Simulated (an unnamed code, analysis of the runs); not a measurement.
# 2,6-naphthalene with amine ends, between Au (111) faces with adatoms

Where do the molecule's levels lie against the Fermi level, and what passes?

Main program and level: unnamed code; DFT PBE, plane waves, PAW; relaxation of a junction, electrodes held but for their tips, in the first sound run; inputs show where later runs differ.

This is a report of a sequence of runs, with most program output left out.

## Step 1: Set-up

The cell holds 96 atoms: 74 Au, 2 N, 10 C and 10 H. Its edges and angles: a = 8.825 Å, b = 8.825 Å, c = 30.940 Å, α = 90.0°, β = 90.0°, γ = 60.0°. Electrodes: Au (111) 3x3 face with an adatom; the apex atoms were set 9.661 Å apart; the free molecule is Nc1ccc2cc(N)ccc2c1. Regions: lower lead, 37 atoms (37 Au); bridge, 22 atoms (2 N, 10 C and 10 H); upper lead, 37 atoms (37 Au). The structure is stacked along c, and the current runs across the ab planes.

## Step 2: Relaxation of the scattering region

The bridge and the electrodes' tips relax, while 72 atoms stay at the lead's spacing, so that the ends still repeat as a lead.

The input, input.yaml:

```yaml
crystal:
  lattice:
    - [8.8246926292, 0.0, 0.0]
    - [4.4123463146, 7.6424079975, 0.0]
    - [0.0, 0.0, 30.9403873303]
  atoms:
    - { symbol: Au, position: [0.722222222, 0.722222222, 0.0] }
    - { symbol: Au, position: [0.722222222, 0.055555556, 0.0] }
    - { symbol: Au, position: [0.722222222, 0.388888889, 0.0] }
    - { symbol: Au, position: [0.055555556, 0.722222222, 0.0] }
    - { symbol: Au, position: [0.055555556, 0.055555556, 0.0] }
    - { symbol: Au, position: [0.055555556, 0.388888889, 0.0] }
    - { symbol: Au, position: [0.388888889, 0.722222222, 0.0] }
    - { symbol: Au, position: [0.388888889, 0.055555556, 0.0] }
    - { symbol: Au, position: [0.388888889, 0.388888889, 0.0] }
    - { symbol: Au, position: [0.833333333, 0.833333333, 0.077625955] }
    - { symbol: Au, position: [0.833333333, 0.166666667, 0.077625955] }
    - { symbol: Au, position: [0.833333333, 0.5, 0.077625955] }
    - { symbol: Au, position: [0.166666667, 0.833333333, 0.077625955] }
    - { symbol: Au, position: [0.166666667, 0.166666667, 0.077625955] }
    - { symbol: Au, position: [0.166666667, 0.5, 0.077625955] }
    - { symbol: Au, position: [0.5, 0.833333333, 0.077625955] }
    - { symbol: Au, position: [0.5, 0.166666667, 0.077625955] }
    - { symbol: Au, position: [0.5, 0.5, 0.077625955] }
    - { symbol: Au, position: [0.944444444, 0.944444444, 0.15525191] }
    - { symbol: Au, position: [0.944444444, 0.277777778, 0.15525191] }
    - { symbol: Au, position: [0.944444444, 0.611111111, 0.15525191] }
    - { symbol: Au, position: [0.277777778, 0.944444444, 0.15525191] }
    - { symbol: Au, position: [0.277777778, 0.277777778, 0.15525191] }
    - { symbol: Au, position: [0.277777778, 0.611111111, 0.15525191] }
    - { symbol: Au, position: [0.611111111, 0.944444444, 0.15525191] }
    - { symbol: Au, position: [0.611111111, 0.277777778, 0.15525191] }
    - { symbol: Au, position: [0.611111111, 0.611111111, 0.15525191] }
    - { symbol: Au, position: [0.055555556, 0.055555556, 0.232877866] }
    - { symbol: Au, position: [0.055555556, 0.388888889, 0.232877866] }
    - { symbol: Au, position: [0.055555556, 0.722222222, 0.232877866] }
[... 7 lines left out ...]
    - { symbol: "N", position: [0.31017262, 0.709298149, 0.348217632] }
    - { symbol: C, position: [0.35151242, 0.634076482, 0.389477565] }
    - { symbol: C, position: [0.281851861, 0.531876864, 0.403883868] }
    - { symbol: C, position: [0.333814211, 0.44389597, 0.443433924] }
    - { symbol: C, position: [0.461693952, 0.451467245, 0.468755594] }
    - { symbol: C, position: [0.51592367, 0.363815208, 0.508631974] }
    - { symbol: C, position: [0.648487794, 0.365923694, 0.532896467] }
    - { symbol: C, position: [0.718148152, 0.468123528, 0.518490187] }
    - { symbol: C, position: [0.666185888, 0.556104366, 0.478940136] }
    - { symbol: C, position: [0.538306331, 0.548532888, 0.453618446] }
    - { symbol: C, position: [0.484076672, 0.636184831, 0.413742053] }
    - { symbol: "N", position: [0.689827632, 0.290702098, 0.5741564] }
    - { symbol: H, position: [0.331461162, 0.81146711, 0.344551207] }
    - { symbol: H, position: [0.189775094, 0.737886767, 0.337692579] }
    - { symbol: H, position: [0.185800421, 0.519843545, 0.384467969] }
    - { symbol: H, position: [0.274848765, 0.367598145, 0.454054136] }
    - { symbol: H, position: [0.454156942, 0.292230367, 0.5207933] }
    - { symbol: H, position: [0.814199219, 0.480157159, 0.537906134] }
    - { symbol: H, position: [0.725151122, 0.632402403, 0.468319947] }
    - { symbol: H, position: [0.545843469, 0.707769582, 0.401580711] }
    - { symbol: H, position: [0.810225021, 0.262113811, 0.584681465] }
    - { symbol: H, position: [0.668539249, 0.188533078, 0.577822829] }
[... 29 lines left out ...]
    - { symbol: Au, position: [0.611111111, 0.944444444, 0.922374045] }
    - { symbol: Au, position: [0.611111111, 0.277777778, 0.922374045] }
    - { symbol: Au, position: [0.944444444, 0.611111111, 0.922374045] }
    - { symbol: Au, position: [0.944444444, 0.944444444, 0.922374045] }
    - { symbol: Au, position: [0.944444444, 0.277777778, 0.922374045] }
    - { symbol: Au, position: [0.277777778, 0.611111111, 0.922374045] }
    - { symbol: Au, position: [0.277777778, 0.944444444, 0.922374045] }
    - { symbol: Au, position: [0.277777778, 0.277777778, 0.922374045] }
kpoints:
  mp_grid: { grid: [2, 2, 1] }
scf:
  occupations: { method: fermi_dirac, width: 0.1 }
hamiltonian:
  xc: pbe
relax:
  constraints:
    - { sites: [0, 1, 2, 3, 4, 5, 6, 7, 8, 9, 10, 11, 12, 13, 14, 15, 16, 17, 18, 19, 20, 21, 22, 23, 24, 25, 26, 27, 28, 29, 30, 31, 32, 33, 34, 35, 60, 61, 62, 63, 64, 65, 66, 67, 68, 69, 70, 71, 72, 73, 74, 75, 76, 77, 78, 79, 80, 81, 82, 83, 84, 85, 86, 87, 88, 89, 90, 91, 92, 93, 94, 95] }
  f_tol: 0.05
  max_steps: 35
```

Launch:

```sh
$ dft run input.yaml --threads 16 --pin off --max-ram 61440MiB --backend cuda --events-out ev --progress --plain --runs-dir out --max-vram 78GiB
```

It took 39 s on 1 × NVIDIA GB200 with 16 threads of Arm Neoverse V2, shared host; peak memory 1.9 GiB.

Relaxation path:

```csv
step,energy less that of the first step (eV),largest force component (eV/Å)
1,0.0000,1.2971
2,-0.2633,0.6805
3,-0.3452,0.2002
4,-0.3578,0.0349
5,-0.3578,0.0352
6,-0.3634,0.0553
7,-0.3712,0.1812
8,-0.3775,0.1926
9,-0.3878,0.1958
10,-0.3927,0.2266
11,-0.3968,0.2038
12,-0.4031,0.1214
13,-0.4066,0.0882
14,-0.4092,0.0556
15,-0.4106,0.0914
16,-0.4123,0.0237
17,-0.4123,0.0238
18,-0.4128,0.0214
```

The atoms that moved most (Å):

```csv
atom,dx,dy,dz,length
H51,-0.638,-1.066,-0.039,1.243
H58,0.638,1.066,0.039,1.243
H50,-1.122,-0.383,-0.065,1.188
H59,1.122,0.383,0.065,1.188
H52,0.037,-1.132,0.132,1.141
H55,-0.037,1.132,-0.132,1.141
H53,0.585,-0.947,0.152,1.123
H56,-0.585,0.947,-0.152,1.123
```

Numbers from this step:

* energy at zero smearing: -976478.1367 eV

The largest force component on a free atom ends at 0.021 eV/Å, under the limit of 0.05. The apex atoms end 9.91 Å apart, and their nearest bridge atoms lie at 2.30 Å (Au–N) and 2.30 Å (Au–N).

## Step 3: Transmission

This step: DFT PBE, plane waves, PAW; transmission of a junction between electrodes (unnamed code).

The cell is now read as a scatterer between two semi-infinite leads, named by two sites one period apart. The scattering states in its self-consistent potential are matched to the leads' states at each energy. A mesh across the current samples the surface zone of the faces.

The input, input.yaml:

```yaml
crystal:
  lattice:
    - [8.8246926292, 0.0, 0.0]
    - [4.4123463146, 7.6424079975, 0.0]
    - [0.0, 0.0, 30.9403873303]
  atoms:
    - { symbol: Au, position: [0.722222222, 0.722222222, 2.0e-10] }
    - { symbol: Au, position: [0.722222222, 0.055555556, 2.0e-10] }
    - { symbol: Au, position: [0.722222222, 0.388888889, 2.0e-10] }
    - { symbol: Au, position: [0.055555556, 0.722222222, 2.0e-10] }
    - { symbol: Au, position: [0.055555556, 0.055555556, 2.0e-10] }
    - { symbol: Au, position: [0.055555556, 0.388888889, 2.0e-10] }
    - { symbol: Au, position: [0.388888889, 0.722222222, 2.0e-10] }
    - { symbol: Au, position: [0.388888889, 0.055555556, 2.0e-10] }
    - { symbol: Au, position: [0.388888889, 0.388888889, 2.0e-10] }
    - { symbol: Au, position: [0.833333333, 0.833333333, 0.0776259552] }
    - { symbol: Au, position: [0.833333333, 0.166666667, 0.0776259552] }
    - { symbol: Au, position: [0.833333333, 0.5, 0.0776259552] }
    - { symbol: Au, position: [0.166666667, 0.833333333, 0.0776259552] }
    - { symbol: Au, position: [0.166666667, 0.166666667, 0.0776259552] }
    - { symbol: Au, position: [0.166666667, 0.5, 0.0776259552] }
    - { symbol: Au, position: [0.5, 0.833333333, 0.0776259552] }
    - { symbol: Au, position: [0.5, 0.166666667, 0.0776259552] }
    - { symbol: Au, position: [0.5, 0.5, 0.0776259552] }
    - { symbol: Au, position: [0.944444444, 0.944444444, 0.1552519107] }
    - { symbol: Au, position: [0.944444444, 0.277777778, 0.1552519107] }
    - { symbol: Au, position: [0.944444444, 0.611111111, 0.1552519107] }
    - { symbol: Au, position: [0.277777778, 0.944444444, 0.1552519107] }
    - { symbol: Au, position: [0.277777778, 0.277777778, 0.1552519107] }
    - { symbol: Au, position: [0.277777778, 0.611111111, 0.1552519107] }
    - { symbol: Au, position: [0.611111111, 0.944444444, 0.1552519107] }
    - { symbol: Au, position: [0.611111111, 0.277777778, 0.1552519107] }
    - { symbol: Au, position: [0.611111111, 0.611111111, 0.1552519107] }
    - { symbol: Au, position: [0.055555556, 0.055555556, 0.2328778662] }
    - { symbol: Au, position: [0.055555556, 0.388888889, 0.2328778662] }
    - { symbol: Au, position: [0.055555556, 0.722222222, 0.2328778662] }
[... 7 lines left out ...]
    - { symbol: "N", position: [0.2762100468, 0.6309988463, 0.3475750953] }
    - { symbol: C, position: [0.3373068679, 0.5731348928, 0.3902026501] }
    - { symbol: C, position: [0.3300540038, 0.4275969919, 0.4070888555] }
    - { symbol: C, position: [0.40868585, 0.3557977487, 0.445966687] }
    - { symbol: C, position: [0.498158211, 0.4250864372, 0.469644675] }
    - { symbol: C, position: [0.580555587, 0.3532571615, 0.5094795454] }
    - { symbol: C, position: [0.6626931321, 0.4268651072, 0.5321713953] }
    - { symbol: C, position: [0.6699459962, 0.5724030081, 0.5152851899] }
    - { symbol: C, position: [0.59131415, 0.6442022513, 0.4764073584] }
    - { symbol: C, position: [0.501841789, 0.5749135628, 0.4527293704] }
    - { symbol: C, position: [0.419444413, 0.6467428385, 0.4128945] }
    - { symbol: "N", position: [0.7237899532, 0.3690011537, 0.5747989501] }
    - { symbol: H, position: [0.229360493, 0.7612875847, 0.3424458152] }
    - { symbol: H, position: [0.1871491999, 0.5984524865, 0.3364466161] }
    - { symbol: H, position: [0.2641017757, 0.37169376, 0.3887400627] }
    - { symbol: H, position: [0.4031059721, 0.2437351847, 0.4589826042] }
    - { symbol: H, position: [0.573208603, 0.2428287626, 0.5230546748] }
    - { symbol: H, position: [0.7358982243, 0.62830624, 0.5336339827] }
    - { symbol: H, position: [0.5968940279, 0.7562648153, 0.4633914411] }
    - { symbol: H, position: [0.426791397, 0.7571712374, 0.3993193706] }
    - { symbol: H, position: [0.8128508001, 0.4015475135, 0.5859274293] }
    - { symbol: H, position: [0.770639507, 0.2387124153, 0.5799282302] }
[... 29 lines left out ...]
    - { symbol: Au, position: [0.611111111, 0.944444444, 0.9223740452] }
    - { symbol: Au, position: [0.611111111, 0.277777778, 0.9223740452] }
    - { symbol: Au, position: [0.944444444, 0.611111111, 0.9223740452] }
    - { symbol: Au, position: [0.944444444, 0.944444444, 0.9223740452] }
    - { symbol: Au, position: [0.944444444, 0.277777778, 0.9223740452] }
    - { symbol: Au, position: [0.277777778, 0.611111111, 0.9223740452] }
    - { symbol: Au, position: [0.277777778, 0.944444444, 0.9223740452] }
    - { symbol: Au, position: [0.277777778, 0.277777778, 0.9223740452] }
kpoints:
  mp_grid: { grid: [4, 4, 1] }
scf:
  occupations: { method: fermi_dirac, width: 0.1 }
hamiltonian:
  xc: pbe
output:
  transmission:
    leads: [[87, 0]]
    e_range: [-1.54, 1.54]
    de: 0.035
    kmesh: [6, 6]
  dos: { projected: true, e_range: [-5, 4] }
  write_potential: true
  write_density: true
  volumetric_format: npy
  elf: true
```

The job ended after 9.8 min (1 × NVIDIA GB200 with 16 threads; peak memory 33 GiB).

Numbers from this step:

| Item | Value |
| --- | --- |
| energy at zero smearing | -976480.4159 eV |
| transmission at the energy nearest the Fermi level, one spin | 0.01315 |
| step of the lead's Hamiltonian | 31.2 meV |
| conductance of the junction | 0.01340 G₀ |
| conductance of the bulk lead, a 3×3 cell, mean over the mesh | 7.239 G₀ |
| channels of the bulk lead, one spin, mean over the mesh | 7.25 |

The transmission, one spin by energy, zero at the Fermi level:

energy (eV), transmission, one spin and a bar:
```
    -1.54      0.918 ############################
    -1.44      0.856 ##########################
    -1.33      0.904 ############################
    -1.26      0.971 ##############################
    -1.23      0.965 ##############################
    -1.12      0.664 ####################
    -1.01      0.341 ##########
    -0.91      0.196 ######
    -0.81      0.120 ####
    -0.70      0.076 ##
    -0.59      0.055 ##
    -0.49      0.040 #
    -0.39      0.030 #
    -0.28      0.025 #
    -0.17      0.026 #
    -0.07      0.015 
     0.00      0.013 
     0.07      0.012 
     0.17      0.011 
     0.28      0.010 
     0.39      0.009 
     0.49      0.007 
     0.59      0.007 
     0.70      0.006 
     0.81      0.007 
     0.91      0.008 
     1.01      0.009 
     1.12      0.013 
     1.23      0.022 
     1.33      0.054 #
     1.44      0.454 ##############
     1.47      0.958 ##############################
     1.54      0.187 ######
```

Open channels of the lead, one spin against energy, zero at the Fermi level:

energy (eV), open channels of the lead, one spin and a bar from the least value:
```
    -1.54       4.86 ##
    -1.44       4.69 
    -1.33       5.19 #####
    -1.23       5.53 ########
    -1.12       5.53 ########
    -1.01       6.03 ############
    -0.91       6.03 ############
    -0.81       6.03 ############
    -0.70       6.03 ############
    -0.59       6.08 #############
    -0.49       6.42 ################
    -0.39       6.42 ################
    -0.28       7.42 #########################
    -0.17       7.25 ########################
    -0.07       7.25 ########################
     0.00       7.25 ########################
     0.07       7.25 ########################
     0.17       7.25 ########################
     0.28       7.25 ########################
     0.39       7.25 ########################
     0.49       7.25 ########################
     0.59       7.75 ############################
     0.70       7.92 ##############################
     0.81       7.92 ##############################
     0.91       7.92 ##############################
     1.01       7.92 ##############################
     1.12       7.81 #############################
     1.23       7.83 #############################
     1.33       7.50 ##########################
     1.44       7.83 #############################
     1.54       7.83 #############################
```

Transmission over wavevector across the current, first component and second component. At 0.0000 eV from the Fermi level, one spin.

Ten even steps from '_' (0.53 × 1e-2) to '@' (2.20 × 1e-2):
```
======++**++
--==++____++
--==______==
--++____++==
==++**++====
%%@@@@##@@@@
```
Columns: wavevector across the current, first component (fraction of b1) from -0.5 to 0.333; rows upwards: second component (fraction of b2) from -0.5 to 0.333.

The planar mean of the electrostatic potential energy, less the Fermi level oscillates, so the rows of the table below give means over windows of 1 Å about each position, cut where the curve ends. Its first 14 maxima inside the range that stand out by 2 % of the span (Å: eV): 1.1: 0.865, 3.6: 0.929, 6.0: 0.971, 8.6: 2.76, 10.0: 2.63, 11.5: 2.92, 13.3: 2.22, 15.3: 2.18, 17.2: 2.94, 18.3: 2.55, 19.8: 2.68, 22.5: 0.944, 25.1: 0.581, 27.2: 0.624. Its minima: 2.4: -16.2, 4.7: -16.1, 7.2: -16, 9.3: 2.16, 10.7: 1.95, 12.5: 0.469, 14.3: -0.0885, 16.0: 0.473, 17.9: 1.85, 19.1: 2.13, 21.2: -15.6, 23.6: -16.0, 26.1: -16.1, 28.6: -16.0.

Table of planar mean of the electrostatic potential energy, less the Fermi level by z; means over each step:

```csv
z (Å),"planar mean of the electrostatic potential energy, less the Fermi level (eV)"
0,-13.8
1,-2.69
2,-10.8
3,-7.83
4,-4.86
5,-13.1
6,-1.72
7,-12.8
8,-4.11
9,2.39
10,2.34
11,2.40
12,1.49
13,1.44
14,0.587
15,1.42
16,0.909
17,2.39
18,2.22
19,2.30
20,1.77
21,-11.5
22,-6.71
23,-5.87
24,-12.3
25,-1.77
26,-13.7
27,-3.89
28,-8.87
29,-9.96
30,-3.15
```

By hand: the program gives 1.5389 × 10^12 S/m² over the cell's cross-section of 67.44 Å² = 6.744 × 10^-19 m², so one cell conducts 1.038 × 10^-6 S. Divided by G0 = 2e²/h = 7.748 × 10^-5 S this is 0.0134 G0, a resistance of 964 kΩ.

The conductance is 0.0134 G₀. The value hangs on where a semilocal functional puts the molecule's levels, which is known only roughly. The lead's Hamiltonian steps by 31.2 meV, which the program calls too much for a lead. The largest term of the program's error estimate is 96 %, from band edges of the leads and from resonances.

## Step 4: Conductance and thermopower from T(E)

This step: Landauer integrals over the computed T(E), interpolated linearly between its energies (analysis of the runs above).

Conductance and thermopower are moments of T(E) over the thermal window; sliding the window along E stands for a gate that leaves T(E) rigid.

Numbers from this step:

| Item | Value |
| --- | --- |
| conductance at 300 K, interpolated from T(E) | 0.01341 G₀ |
| thermopower at 300 K | 15.36 μV/K |
| Lorenz number over L0 | 1.056 |

T(E) held rigid; rough near sharp steps of T(E). Conductance at 300 K against shift of the leads' level:

shift of the leads' level (eV), conductance at 300 K (G₀) and a bar:
```
   -1.200      0.887 ##############################
   -1.100      0.597 ####################
   -0.950      0.250 ########
   -0.850      0.152 #####
   -0.750      0.097 ###
   -0.650      0.066 ##
   -0.500      0.042 #
   -0.400      0.031 #
   -0.300      0.026 #
   -0.150      0.022 #
   -0.050      0.015 
    0.050      0.012 
    0.150      0.011 
    0.300      0.010 
    0.400      0.009 
    0.500      0.007 
    0.650      0.007 
    0.750      0.006 
    0.850      0.007 
    0.950      0.008 
    1.100      0.013 
    1.200      0.020
```

T(E) held rigid; rough near sharp steps of T(E). Table of thermopower at 300 K by shift of the leads' level:

shift of the leads' level (eV), thermopower at 300 K (μV/K) and a bar from the least value:
```
   -1.200       14.8 #####################
   -1.150       28.1 #########################
   -1.050       43.8 ##############################
   -1.000       43.2 ##############################
   -0.950       40.0 #############################
   -0.900       37.4 ############################
   -0.800       33.1 ###########################
   -0.750       31.5 ##########################
   -0.700       28.9 #########################
   -0.600       22.3 #######################
   -0.550       21.8 #######################
   -0.500       22.4 #######################
   -0.400       18.1 ######################
   -0.350       13.9 #####################
   -0.300        9.4 ###################
   -0.250        4.5 ##################
   -0.150       22.3 #######################
   -0.100       27.6 #########################
   -0.050       22.0 #######################
    0.050       11.5 ####################
    0.100        9.4 ###################
    0.150        7.9 ###################
    0.250        5.7 ##################
    0.300        4.7 ##################
    0.350        4.7 ##################
    0.400        8.8 ###################
    0.500        9.5 ###################
    0.550        4.6 ##################
    0.600        3.3 #################
    0.700        5.2 ##################
    0.750       -1.5 ################
    0.800       -6.7 ##############
    0.900      -12.5 #############
    0.950      -15.3 ############
    1.000      -18.7 ###########
    1.050      -23.1 #########
    1.150      -36.9 #####
    1.200      -52.8
```

The two levels move by half the bias each and T(E) is held rigid. Current from the zero-bias T(E) against bias:

```csv
bias (V),current from the zero-bias T(E) (μA)
0.000,0
0.100,0.105
0.200,0.214
0.300,0.335
0.400,0.467
0.500,0.602
0.600,0.738
0.700,0.879
0.800,1.03
0.900,1.19
1.000,1.37
1.100,1.58
1.200,1.81
1.300,2.07
1.400,2.38
1.500,2.74
1.600,3.19
1.700,3.73
1.800,4.43
1.900,5.31
2.000,6.46
```

By hand, Mott's formula: S = −(π²k²T/3e) d ln T/dE, and π²k²T/3e = 7.33 μV/K × eV at 300 K. The computed T is 0.0154 at -0.070 eV and 0.0119 at +0.070 eV, so d ln T/dE ≈ -1.85 per eV and S ≈ 13.6 μV/K, against 15.4 from the integrals.

The thermopower is 15.4 μV/K. The Lorenz ratio is 1.06, where the Wiedemann-Franz law gives 1. These values rest on a semilocal level alignment and on the mesh across the current. Moving the level by up to 0.1 eV either way gives 9.4 to 28 μV/K.

(Part 1 of 2 ends here.)

[Logs are printed without paths, hosts, clocks, repeated set-up lines and the standing remarks that a program may print on its own settings, such as how far it seeks lower states.]

[Hosts, paths, dates, database ids (printed as entryN), source tags and the programs' standing remarks are cut or masked in the printed files.]
